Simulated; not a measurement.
**Simulated STM of Ag(110)-(3x1)-Mn surface alloy**

Wanted: filled- and empty-state images of Ag(110)-(3x1)-Mn surface alloy.

Program: an electronic-structure code. Level of theory: plane-wave DFT, LDA, built-in PAW, in the first sound run; inputs show where later runs differ. Results are calculated unless marked as measured.

## (1) The starting structure

The cell holds 15 atoms: 14 Ag and 1 Mn. Cell: a = 4.090 Å, b = 8.676 Å, c = 23.084 Å, α = 90.0°, β = 90.0°, γ = 90.0°. Vacuum lies along c.

## (2) Relaxation

The structure is relaxed first, because levels and dipoles at a surface follow the positions of the outer atoms.

The input, input.yaml:

```yaml
crystal:
  lattice:
    - [4.09, 0.0, 0.0]
    - [0.0, 8.6762002052, 0.0]
    - [0.0, 0.0, 23.0841334701]
  atoms:
    - { symbol: Ag, position: [0.0, 0.0, 0.3682182834] }
    - { symbol: Ag, position: [0.0, 0.33333333, 0.3682182834] }
    - { symbol: Ag, position: [0.0, 0.66666667, 0.3682182834] }
    - { symbol: Ag, position: [0.5, 0.16666667, 0.4308601568] }
    - { symbol: Ag, position: [0.5, 0.5, 0.4308601568] }
    - { symbol: Ag, position: [0.5, 0.83333333, 0.4308601568] }
    - { symbol: Ag, position: [0.0, 0.0, 0.4935020303] }
    - { symbol: Ag, position: [0.0, 0.33333333, 0.4935020303] }
    - { symbol: Ag, position: [0.0, 0.66666667, 0.4935020303] }
    - { symbol: Ag, position: [0.5, 0.16666667, 0.5561439037] }
    - { symbol: Ag, position: [0.5, 0.5, 0.5561439037] }
    - { symbol: Ag, position: [0.5, 0.83333333, 0.5561439037] }
    - { symbol: Ag, position: [0.0, 0.0, 0.6187857772] }
    - { symbol: Ag, position: [0.0, 0.33333333, 0.6187857772] }
    - { symbol: Mn, position: [0.0, 0.66666667, 0.6317817166], spin: 3.5 }
magnetization:
  spin_polarized: true
kpoints:
  mp_grid: { grid: [7, 4, 1] }
hamiltonian:
  xc: lda
scf:
  occupations: { method: fermi_dirac, width: 0.1 }
  convergence: { dr2_threshold: 1.0e-08 }
efield:
  axis: 3
  dipole_correction: true
  ramp_position: 0.97
  ramp_width: 0.06
relax:
  f_tol: 0.015
  max_steps: 90
  constraints: [{ sites: [0, 1, 2, 3, 4, 5] }]
output:
  write_potential: true
  write_density: true
  volumetric_format: npy
```

The run is started by

```
$ dft run input.yaml --threads 8 --pin off --max-ram 12288MiB --backend cpu --events-out ev --progress --plain --runs-dir out
```

The runs that follow: images and spectra; the same run with other settings; the same run with other settings: hamiltonian.dispersion = "d3bjatm". Settings of the main run: cutoff 420 eV, 14×8×1 k-mesh, Fermi-Dirac occupations, smearing width 0.05 eV, collinear spin, surface Ag(110)-(3x1)-Mn surface alloy, biases (-0.05, -0.4, -1.2, 0.05, 0.4, 1.2) V, heights (2.5, 4) Å, PAW set soft 2, starting moments on Mn, summing to 3.5 μB.

Q: Predict the filled states, sample bias -0.05 V, setpoint the mean density at 2.5 Å; filled states, sample bias -0.4 V, setpoint the mean density at 4 Å; and filled states, sample bias -1.2 V, setpoint the mean density at 4 Å.

The bright spots lie over Ag or, by bias and height, over a site between the upper atoms in the filled states and over Ag or, by bias and height, over a site between the upper atoms or, by bias and height, over Mn in the empty states, with corrugations from 0.22 to 0.89 Å. Between 3 and 5 Å the density falls as exp(−2κz) with κ from 1.00 to 1.24 Å⁻¹, so the current drops by a factor of 7.4 to 12 per ångström. A spin-polarised tip changes the corrugation; over all biases run the largest change is from 0.34 to 0.24 Å.

```
work function                                                          : 4.42 eV
filled states, sample bias -0.05 V, setpoint the mean density at 2.5 Å : corrugation 0.89 Å, highest over Ag
filled states, sample bias -0.05 V, setpoint the mean density at 4 Å   : corrugation 0.67 Å, highest 1.5 Å off the nearest upper atom (Ag)
filled states, sample bias -0.4 V, setpoint the mean density at 2.5 Å  : corrugation 0.45 Å, highest over Ag
filled states, sample bias -0.4 V, setpoint the mean density at 4 Å    : corrugation 0.34 Å, highest 1.5 Å off the nearest upper atom (Ag)
filled states, sample bias -1.2 V, setpoint the mean density at 4 Å    : corrugation 0.22 Å, highest over Ag
empty states, sample bias +0.05 V, setpoint the mean density at 2.5 Å  : corrugation 0.58 Å, highest over Ag
empty states, sample bias +0.05 V, setpoint the mean density at 4 Å    : corrugation 0.31 Å, highest 1.5 Å off the nearest upper atom (Ag)
empty states, sample bias +0.4 V, setpoint the mean density at 2.5 Å   : corrugation 0.48 Å, highest over Ag
empty states, sample bias +0.4 V, setpoint the mean density at 4 Å     : corrugation 0.26 Å, highest over Ag
empty states, sample bias +1.2 V, setpoint the mean density at 2.5 Å   : corrugation 0.81 Å, highest over Mn
empty states, sample bias +1.2 V, setpoint the mean density at 4 Å     : corrugation 0.41 Å, highest over Mn
```

Windows of 0.1 eV or less hold few states of the mesh, so their images are sensitive to sampling. The Tersoff-Hamann model takes an s-wave tip and leaves out forces between tip and sample. Images nearer than 3 Å are at the edge of what it can describe. The in-plane cell was held at the value typed in, not relaxed. The magnetic order is the one reached from the typed start; other orders were not compared. Spin-orbit coupling is left out, which matters for the bands of elements this heavy.

Wall times in the study that this comes from, which may hold more runs than are used here (MnAg14, 15 atoms, cutoff 420 eV), all on 8 threads of AMD EPYC 9B45 (Zen 5), shared host:

| run | level | k-mesh | wall time |
| --- | --- | --- | --- |
| relaxation of atoms | LDA, spin-polarised | 7×4×1 | 2.1 min |
| SCF and DOS | LDA, spin-polarised | 14×8×1 | 2.1 min |
| SCF (altered settings) | LDA, spin-polarised | 4×2×1 | 16 s |
| SCF (altered settings) | LDA with dispersion, spin-polarised | 14×8×1 | 1.9 min |

[Logs are printed without paths, hosts, clocks, repeated set-up lines and the standing remarks that a program may print on its own settings, such as how far it seeks lower states.]

[Hosts, paths, dates, database ids (printed as entryN), source tags and the programs' standing remarks are cut or masked in the printed files.]
